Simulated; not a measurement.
# 1T-MnSe2 bilayer (AA) in a perpendicular field, part 3 of 4

What dipole does a perpendicular field induce in the 1T-MnSe2 bilayer (AA)? A positive field points along +c.

Plane-wave DFT, LDA, built-in PAW.

So far, work function, upper face (eV): step 3 (atoms held, field 0) 5.37.

**7. Atoms held, field 0.25 V/Å**

The input, input.yaml:

```yaml
crystal:
  lattice:
    - [3.2992700315, 0.0, 0.0]
    - [-1.6496350158, 2.8572516612, 0.0]
    - [0.0, 0.0, 26.6503995833]
  atoms:
    - { symbol: Se, position: [0.6666666667, 0.3333333333, 0.3377060059], spin: -0.04 }
    - { symbol: Mn, position: [0.0, 0.0, 0.3928851449], spin: 2.29 }
    - { symbol: Se, position: [0.3333333333, 0.6666666667, 0.4465903928], spin: -0.04 }
    - { symbol: Se, position: [0.6666666667, 0.3333333333, 0.5534096073], spin: 0.04 }
    - { symbol: Mn, position: [0.0, 0.0, 0.6071148559], spin: -2.29 }
    - { symbol: Se, position: [0.3333333333, 0.6666666667, 0.6622939941], spin: 0.04 }
magnetization:
  spin_polarized: true
kpoints:
  mp_grid: { grid: [18, 18, 1] }
  band_path:
    path: [[0, 0, 0], [0.5, 0, 0], [0.33333333, 0.33333333, 0], [0, 0, 0]]
    npoints: 16
hamiltonian:
  xc: lda
scf:
  occupations: { method: fermi_dirac, width: 0.02585 }
  convergence: { dr2_threshold: 1.0e-10 }
efield:
  axis: 3
  dipole_correction: true
  ramp_position: 0.9587
  ramp_width: 0.0826
  amplitude: 0.25
output:
  write_potential: true
  write_density: true
  volumetric_format: npy
```

Run with:

```sh
> dft run input.yaml --threads 4 --pin off --max-ram 12288MiB --backend cpu --events-out ev --progress --plain --runs-dir out
```

Numbers of over 12 decimals in the logs are rounded to 6 here.

Log:

```text
[...]
Crystal: 6 atoms, lattice volume = 251.229 Å³
Basis set: ecut = 420 eV, 5021 PW (Γ)
Bands: 60, of which v1, the nominal top of the filled ones, is band 47 counted from 1 (46 counted from 0)
Symmetry: 6 space group operations
k-points: 37 of 324 (time reversal used)
[...]
Starting moments: Σ|m| = 4.74 μB on 6 of 6 sites
[...]
k-point 0 ↑: bands = [... 43 lower, 2.0002, 2.0002, 2.6231, 2.8126, 2.8126, 2.9423, 2.9423, 4.7131, ... 9 higher]
  k-point 1 ↑: bands = [... 43 lower, 1.7875, 1.8716, 2.3652, 2.7149, 2.8146, 3.0074, 3.0540, 4.4339, ... 9 higher]
  k-point 2 ↑: bands = [... 43 lower, 1.3912, 1.6030, 2.1286, 2.3804, 2.7352, 3.1583, 3.1921, 3.8513, ... 9 higher]
  k-point 36 ↓: bands = [... 43 lower, -0.5418, 0.5034, 1.0460, 1.1067, 2.7054, 2.8792, 2.9212, 3.2044, ... 9 higher]
[key lines of the parts left out:]
SCF converged after 23 iterations
Magnetization: -0.0031 μB (46.9985 up, 47.0015 down)
Free energy (F): -29217.853743 eV
Fermi energy:    2.052402 eV
Dipole field:    D = 0.103096 V/Å  (p = 0.143137 e·Å, saw-weighted, corrected)
```

Wall time 57 s (4 threads of Intel Xeon Platinum 8488C (Sapphire Rapids), shared host); peak memory 1.5 GiB; 3.6 min of CPU time.

The dipole is 0.143 e·Å.

**8. Single point, field -0.25 V/Å**

Edit input.yaml of step 7 so:

```diff
@@ -29,4 +29,6 @@
   ramp_width: 0.0826
-  amplitude: 0.25
+  amplitude: -0.25
 output:
+  dos: { projected: true, e_range: [-6, 5] }
+  bader: true
   write_potential: true
@@ -34 +36,2 @@
   volumetric_format: npy
+  elf: true
```

Log:

```text
[...]
Crystal: 6 atoms, lattice volume = 251.229 Å³
Basis set: ecut = 420 eV, 5021 PW (Γ)
Bands: 60, of which v1, the nominal top of the filled ones, is band 47 counted from 1 (46 counted from 0)
Symmetry: 6 space group operations
k-points: 37 of 324 (time reversal used)
[...]
Starting moments: Σ|m| = 4.74 μB on 6 of 6 sites
[...]
--- Bader charges: 6 sites ---
  site symbol  charge [e]  shift [e]    m [muB]
     0     Se     -0.3887     0.0009    -0.0382
     1     Mn      0.8010     0.0016     2.4423
     2     Se     -0.3999     0.0007    -0.0266
     3     Se     -0.3984     0.0007     0.0265
     4     Mn      0.8006     0.0016    -2.4335
     5     Se     -0.4146     0.0008     0.0325
  estimated error of the sums over rays = 8.6e-4 e
[key lines of the parts left out:]
SCF converged after 22 iterations
Magnetization: 0.0031 μB (47.0015 up, 46.9985 down)
Free energy (F): -29217.853743 eV
Fermi energy:    2.052401 eV
Dipole field:    D = -0.103096 V/Å  (p = -0.143137 e·Å, saw-weighted, corrected)
```

Run time: 69 s. Hardware: 4 threads; peak memory 1.5 GiB.

The dipole is -0.143 e·Å.

**9. Response, atoms held**

This step: plane-wave DFT, LDA, built-in PAW; response to a field along the normal, atoms held.

The dipoles give the slope, and the difference of two potentials shows where the field is screened.

Numbers from this step:

```yaml
equivalent_conductor_thickness_p_eps_0ae: 10.99 Å
distance_between_the_outer_atoms: 8.650 Å
```

The dipole of the cell by applied field:

```csv
applied field (V/Å),dipole of the cell (e·Å)
-0.250,-0.143
-0.030,-0.0172
0.000,0
0.030,0.0172
0.150,0.0859
0.250,0.143
```

Total moment against applied field:

```csv
applied field (V/Å),total moment (μB)
-0.250,0.00306
-0.030,3.6e-4
0.000,0
0.030,-3.6e-4
0.150,-0.00182
0.250,-0.00306
```

Local field over the applied field, running mean. From the potentials at -0.03 and 0.03 V/Å; running mean over 2.5 Å. The local field over applied field by z:

```csv
z (Å),local field over applied field
5,0.995
6,0.957
7,0.774
8,0.436
9,0.127
10,0.0200
11,0.00561
12,0.00796
13,0.0144
14,0.0121
15,0.00687
16,0.00436
17,0.0388
18,0.216
19,0.559
20,0.864
21,0.978
22,0.997
```

Electrons, planar mean, per unit field. Table of induced electron density by z:

| z (Å) | induced electron density (e/Å³ per V/Å) |
| --- | --- |
| 4.5 | 7.5e-6 |
| 5.0 | 2.3e-5 |
| 5.5 | 7.1e-5 |
| 6.0 | 2.1e-4 |
| 6.5 | 5.6e-4 |
| 7.0 | 0.00137 |
| 7.5 | 0.00270 |
| 8.0 | 0.00342 |
| 8.5 | 0.00155 |
| 9.0 | 8.4e-4 |
| 9.5 | 6.7e-4 |
| 10.0 | -7.7e-4 |
| 10.5 | 5.1e-4 |
| 11.0 | 1.7e-4 |
| 11.5 | 1.1e-4 |
| 12.0 | -1.0e-4 |
| 12.5 | -1.9e-4 |
| 13.0 | -1.5e-4 |
| 13.5 | 8.3e-5 |
| 14.0 | 2.0e-4 |
| 14.5 | 1.3e-4 |
| 15.0 | -3.7e-5 |
| 15.5 | -2.9e-4 |
| 16.0 | -3.5e-5 |
| 16.5 | 7.1e-4 |
| 17.0 | -2.8e-4 |
| 17.5 | -8.5e-4 |
| 18.0 | -0.00112 |
| 18.5 | -0.00307 |
| 19.0 | -0.00309 |
| 19.5 | -0.00173 |
| 20.0 | -7.4e-4 |
| 20.5 | -2.8e-4 |
| 21.0 | -9.8e-5 |
| 21.5 | -3.3e-5 |
| 22.0 | -1.1e-5 |
| 22.5 | -3.3e-6 |

By hand: between -0.03 and 0.03 V/Å the dipole changes by 0.03435 e·Å, a slope of 0.5724 e·Å²/V. A perfect conductor of thickness t has p = ε₀AEt, so t = 180.95 × 0.5724 / 9.427 = 10.99 Å (e/ε₀ = 180.95 V·Å, A in Å²).

The induced dipole is that of a conductor 10.99 Å thick.

**10. Field on, atoms free, field 0.1 V/Å**

This step: plane-wave DFT, LDA, built-in PAW.

Now the atoms may follow the field. A weak field makes forces of meV/Å to tens of meV/Å, so the force tolerance is set well below the usual one.

Edit input.yaml of step 8 so:

```diff
@@ -15,6 +15,3 @@
 kpoints:
-  mp_grid: { grid: [18, 18, 1] }
-  band_path:
-    path: [[0, 0, 0], [0.5, 0, 0], [0.33333333, 0.33333333, 0], [0, 0, 0]]
-    npoints: 16
+  mp_grid: { grid: [12, 12, 1] }
 hamiltonian:
@@ -29,6 +26,7 @@
   ramp_width: 0.0826
-  amplitude: -0.25
+  amplitude: 0.1
+relax:
+  f_tol: 0.001
+  max_steps: 60
 output:
-  dos: { projected: true, e_range: [-6, 5] }
-  bader: true
   write_potential: true
@@ -36,2 +34 @@
   volumetric_format: npy
-  elf: true
```

Log:

```text
[...]
Crystal: 6 atoms, lattice volume = 251.229 Å³
Basis set: ecut = 420 eV, 5021 PW (Γ)
Bands: 60, of which v1, the nominal top of the filled ones, is band 47 counted from 1 (46 counted from 0)
Symmetry: 6 space group operations
k-points: 19 of 144 (time reversal used)
[...]
Starting moments: Σ|m| = 4.74 μB on 6 of 6 sites
[...]
SCF iter  18: F=-29217.829841 eV  HF=-29217.829841 eV  |F-HF|=1.42e-10  |Δ(HF+E_count)|=   3.70e-9  Δρ=2.84e-8 (↑1.41e-8 ↓2.84e-8)  dr2=5.36e-12  dr2_m=3.15e-13  M=-0.007 μB ∫|m|=5.232 μB  ethr=1.00e-12  p=0.057 e·Å  D=4.13e-2 V/Å  ΔV_dip=-1.10 eV  dr2_dipole=3.31e-13  V_vac-E_F(+/−)=5.98/4.71 eV  ⟨swp⟩=5.2  Hψ=9617  notcnv=0
SCF 1 converged in 18 iterations: F = -29217.829841 eV  dr2 = 5.36e-12
[...]
relax step   1: F+E_penalty+E_count = -29217.82984115 eV  Δ(F+E_penalty+E_count) = +0.000e0 eV  max|allowed force component| = 1.217e-2 eV/Å  Δτ_max = 0.0000 Å  (18 SCF iters, accepted)
[...]
SCF iter  12: F=-29217.829801 eV  HF=-29217.829801 eV  |F-HF|=1.46e-11  |Δ(HF+E_count)|=  7.64e-11  Δρ=3.38e-8 (↑2.21e-8 ↓3.38e-8)  dr2=4.29e-12  dr2_m=5.64e-13  M=-0.007 μB ∫|m|=5.239 μB  ethr=1.00e-12  p=0.058 e·Å  D=4.14e-2 V/Å  ΔV_dip=-1.10 eV  dr2_dipole=2.16e-13  V_vac-E_F(+/−)=5.98/4.71 eV  ⟨swp⟩=5.2  Hψ=10189  notcnv=0
SCF 2 converged in 12 iterations: F = -29217.829801 eV  dr2 = 4.29e-12
relax step   2: F+E_penalty+E_count = -29217.82980122 eV  Δ(F+E_penalty+E_count) = +3.993e-5 eV  max|allowed force component| = 1.358e-2 eV/Å  Δτ_max = 0.0132 Å  (12 SCF iters, rejected (line search))
SCF iter   1: F=—  HF=-29217.829652 eV  |F-HF|=—  |Δ(HF+E_count)|=         —  Δρ=6.35e-4 (↑6.35e-4 ↓6.31e-4)  dr2=4.03e-4  dr2_m=7.53e-4  M=-0.007 μB ∫|m|=5.236 μB  β_m=1.00  ethr=4.50e-6  p=0.058 e·Å  D=4.14e-2 V/Å  ΔV_dip=-1.10 eV  dr2_dipole=1.87e-7  V_vac-E_F(+/−)=5.98/4.71 eV  ⟨swp⟩=2.9  Hψ=4261  notcnv=0  defer=236
[...]
SCF iter  12: F=-29217.829868 eV  HF=-29217.829868 eV  |F-HF|=5.46e-11  |Δ(HF+E_count)|=  7.64e-11  Δρ=5.78e-8 (↑2.96e-8 ↓5.78e-8)  dr2=6.32e-11  dr2_m=1.42e-12  M=-0.007 μB ∫|m|=5.235 μB  ethr=1.00e-12  p=0.057 e·Å  D=4.14e-2 V/Å  ΔV_dip=-1.10 eV  dr2_dipole=1.57e-11  V_vac-E_F(+/−)=5.98/4.71 eV  ⟨swp⟩=5.1  Hψ=9645  notcnv=0
SCF 3 converged in 12 iterations: F = -29217.829868 eV  dr2 = 6.32e-11
relax step   3: F+E_penalty+E_count = -29217.82986770 eV  Δ(F+E_penalty+E_count) = -2.654e-5 eV  max|allowed force component| = 2.131e-3 eV/Å  Δτ_max = 0.0056 Å  (12 SCF iters, accepted)
[...]
relax step   4: F+E_penalty+E_count = -29217.82986815 eV  Δ(F+E_penalty+E_count) = -4.525e-7 eV  max|allowed force component| = 1.466e-3 eV/Å  Δτ_max = 0.0003 Å  (9 SCF iters, accepted)
[...]
relax step   5: F+E_penalty+E_count = -29217.82986810 eV  Δ(F+E_penalty+E_count) = +5.035e-8 eV  max|allowed force component| = 1.335e-3 eV/Å  Δτ_max = 0.0003 Å  (8 SCF iters, rejected (line search))
SCF iter   1: F=—  HF=-29217.829868 eV  |F-HF|=—  |Δ(HF+E_count)|=         —  Δρ=1.02e-5 (↑1.02e-5 ↓8.02e-6)  dr2=2.44e-7  dr2_m=1.54e-7  M=-0.007 μB ∫|m|=5.235 μB  β_m=1.00  ethr=1.43e-9  p=0.057 e·Å  D=4.14e-2 V/Å  ΔV_dip=-1.10 eV  dr2_dipole=5.03e-8  V_vac-E_F(+/−)=5.98/4.71 eV  ⟨swp⟩=2.1  Hψ=3737  notcnv=0  defer=236
[...]
SCF iter   7: F=-29217.829868 eV  HF=-29217.829868 eV  |F-HF|=2.36e-10  |Δ(HF+E_count)|=  1.38e-10  Δρ=2.84e-8 (↑2.84e-8 ↓2.69e-8)  dr2=1.54e-11  dr2_m=6.10e-14  M=-0.007 μB ∫|m|=5.235 μB  ethr=1.00e-12  p=0.057 e·Å  D=4.14e-2 V/Å  ΔV_dip=-1.10 eV  dr2_dipole=2.72e-12  V_vac-E_F(+/−)=5.98/4.71 eV  ⟨swp⟩=5.7  Hψ=10991  notcnv=0
SCF 6 converged in 7 iterations: F = -29217.829868 eV  dr2 = 1.54e-11
relax step   6: F+E_penalty+E_count = -29217.82986827 eV  Δ(F+E_penalty+E_count) = -1.230e-7 eV  max|allowed force component| = 1.973e-4 eV/Å  Δτ_max = 0.0001 Å  (7 SCF iters, accepted)
[...]
the band table was solved once a step of the walk had ended and its energy, with any forces and stress, was formed, with the checks that follow a solve (12115 applications of the Hamiltonian). They found nothing against the state; the energy, forces and stress were not computed again (output.eigenvalues in the input reference)
[...]
SCF converged after 7 iterations
Stability not checked: this state was not tested for a lower state beside it, because the mixer in use, unlike msr1, does not test its closes by its own steps (another_mixer; see scf.mixing.algorithm and scf.lower_state_search)
Magnetization: -0.0073 μB (46.9963 up, 47.0037 down)
Absolute magnetization: 5.2259 μB (∫|ρ↑−ρ↓|, with the PAW one-centre terms)
[...]
Per-site moments (μB) at R_I (Å): [(-0.045373, 0.992906), (2.288631, 0.982705), (-0.035922, 0.982705), (0.035523, 0.982911), (-2.295729, 0.982911), (0.046005, 0.992931)]
Free energy (F): -29217.829868 eV
[...]
Internal energy: -29217.819781 eV  (E = F + TS)
E sigma→0 (E₀):  -29217.824825 eV
Entropy (-TS):   -0.010087 eV (-1.681 meV/atom)
Fermi energy:    2.049500 eV
Dipole field:    D = 0.041388 V/Å  (p = 0.057463 e·Å, saw-weighted, corrected)
Work function:   not extracted (applied field tilts the vacuum); planar V_es + V_field profile in the machine report
[...]
--- Forces (eV/Å), atoms counted from 1 ---
  atom   1  Se    -0.00000000     0.00000000    -0.00002208
  atom   2  Mn    -0.00000000     0.00000000     0.00004593
  atom   3  Se    -0.00000000    -0.00000000     0.00002232
  atom   4  Se     0.00000000     0.00000000     0.00009110
  atom   5  Mn     0.00000000    -0.00000000    -0.00019644
  atom   6  Se     0.00000000     0.00000000     0.00006452
  max |Σ_I F_I| component: 5.34e-6 eV/Å
--- Band table (eV; the first three rows and the last of 38) ---
  k-point 0 ↑: bands = [... 43 lower, 1.9953, 1.9953, 2.6145, 2.8158, 2.8158, 2.9409, 2.9409, 4.7252, ... 9 higher]
  k-point 1 ↑: bands = [... 43 lower, 1.4982, 1.7392, 2.2439, 2.5458, 2.7978, 3.0735, 3.1290, 4.1660, ... 9 higher]
  k-point 2 ↑: bands = [... 43 lower, 1.3047, 1.3128, 1.8683, 2.1683, 2.5730, 3.0942, 3.2533, 3.4470, ... 9 higher]
  k-point 18 ↓: bands = [... 43 lower, -0.5275, 0.5205, 1.0499, 1.1078, 2.7115, 2.8807, 2.9228, 3.2033, ... 9 higher]
--- Relaxed structure (6 steps of the walk, 4 accepted, 0 SCFs on fresh bases) ---
  F+E_penalty+E_count = -29217.82986827 eV   max|allowed force component| = 1.973e-4 eV/Å
  atoms:
    - { symbol: Se, position: [0.666667, 0.333333, 0.337525] }
    - { symbol: Mn, position: [0, 0, 0.392742] }
    - { symbol: Se, position: [0.333333, 0.666667, 0.446428] }
    - { symbol: Se, position: [0.666667, 0.333333, 0.553550] }
    - { symbol: Mn, position: [0, 0, 0.607267] }
    - { symbol: Se, position: [0.333333, 0.666667, 0.662488] }
```

The job ended after 62 s (4 threads; peak memory 1 GiB).

The steps of the relaxation:

```
step  energy less that of the first step (eV)  largest force component (eV/Å)
   1                                   0.0000                          0.0122
   2                                   0.0000                          0.0136
   3                                   0.0000                          0.0021
   4                                   0.0000                          0.0015
   5                                   0.0000                          0.0013
   6                                   0.0000                          0.0002
```

Relaxation steps 2, 5 were tried and not accepted.

Forces are held to the 6 operations that the run works with; a distortion that breaks them can't arise in this run.

Final coordinates:

```xyz
6
Lattice="3.2993 0.0000 0.0000 -1.6496 2.8573 0.0000 0.0000 0.0000 26.6504" Properties=species:S:1:pos:R:3
Se    1.6496    0.9524    8.9952
Mn    0.0000    0.0000   10.4667
Se    0.0000    1.9048   11.8975
Se    1.6496    0.9524   14.7523
Mn    0.0000    0.0000   16.1839
Se    0.0000    1.9048   17.6556
```

Numbers from this step:

- energy at zero smearing: -29217.8248 eV
- total moment: -0.007346 μB
- site moments: -0.04537, 2.289, -0.03592, 0.03552, -2.296, 0.04601 μB
- dipole along the normal: 0.05746 e·Å

The relaxation took 6 steps and lowered the energy by 2.7e-5 eV; the largest force on the free atoms ends at 2.0e-4 eV/Å.

The dipole is 0.0575 e·Å.

**11. Relaxing in the field, field -0.1 V/Å**

The opposite sign, again from the field-free geometry; the difference of the two cancels what relaxes without a field.

Edit input.yaml of step 10 so:

```diff
@@ -26,3 +26,3 @@
   ramp_width: 0.0826
-  amplitude: 0.1
+  amplitude: -0.1
 relax:
```

Log:

```text
[...]
Crystal: 6 atoms, lattice volume = 251.229 Å³
Basis set: ecut = 420 eV, 5021 PW (Γ)
Bands: 60, of which v1, the nominal top of the filled ones, is band 47 counted from 1 (46 counted from 0)
Symmetry: 6 space group operations
k-points: 19 of 144 (time reversal used)
[...]
Starting moments: Σ|m| = 4.74 μB on 6 of 6 sites
[...]
F+E_penalty+E_count = -29217.82986827 eV   max|allowed force component| = 1.972e-4 eV/Å
  atoms:
    - { symbol: Se, position: [0.666667, 0.333333, 0.337512] }
    - { symbol: Mn, position: [0, 0, 0.392733] }
    - { symbol: Se, position: [0.333333, 0.666667, 0.446450] }
    - { symbol: Se, position: [0.666667, 0.333333, 0.553572] }
    - { symbol: Mn, position: [0, 0, 0.607258] }
    - { symbol: Se, position: [0.333333, 0.666667, 0.662475] }
[key lines of the parts left out:]
SCF converged after 7 iterations
Magnetization: 0.0073 μB (47.0037 up, 46.9963 down)
Free energy (F): -29217.829868 eV
Fermi energy:    2.049500 eV
Dipole field:    D = -0.041388 V/Å  (p = -0.057463 e·Å, saw-weighted, corrected)
```

Elapsed: 65 s, on 4 threads; peak memory 0.99 GiB; 4.1 min of CPU time.

Step by step:

```csv
step,energy less that of the first step (eV),largest force component (eV/Å)
1,0.0000,0.0122
2,0.0000,0.0136
3,0.0000,0.0021
4,0.0000,0.0015
5,0.0000,0.0013
6,0.0000,0.0002
```

Relaxation steps 2, 5 were tried and not accepted.

The run keeps the 6 symmetry operations that it works with, so distortions that break them were not tested.

The relaxed structure:

```xyz
6
Lattice="3.2993 0.0000 0.0000 -1.6496 2.8573 0.0000 0.0000 0.0000 26.6504" Properties=species:S:1:pos:R:3
Se    1.6496    0.9524    8.9948
Mn    0.0000    0.0000   10.4665
Se    0.0000    1.9048   11.8981
Se    1.6496    0.9524   14.7529
Mn    0.0000    0.0000   16.1837
Se    0.0000    1.9048   17.6552
```

This step gave:

```
total moment            : 0.007346 μB
site moments            : -0.04600, 2.296, -0.03552, 0.03592, -2.289, 0.04537 μB
dipole along the normal : -0.05746 e·Å
```

The relaxation took 6 steps and lowered the energy by 2.7e-5 eV; the largest force on the free atoms ends at 2.0e-4 eV/Å.

The dipole is -0.0575 e·Å.

[end of part 3 of 4]

[Logs are printed without paths, hosts, clocks, repeated set-up lines and the standing remarks that a program may print on its own settings, such as how far it seeks lower states.]

[Hosts, paths, dates, database ids (printed as entryN), source tags and the programs' standing remarks are cut or masked in the printed files.]

[Maps of the electrostatic potential energy from the program leave out the sawtooth potential of an applied field or a dipole correction, so their vacuum need not be flat; planar profiles and work functions include it.]
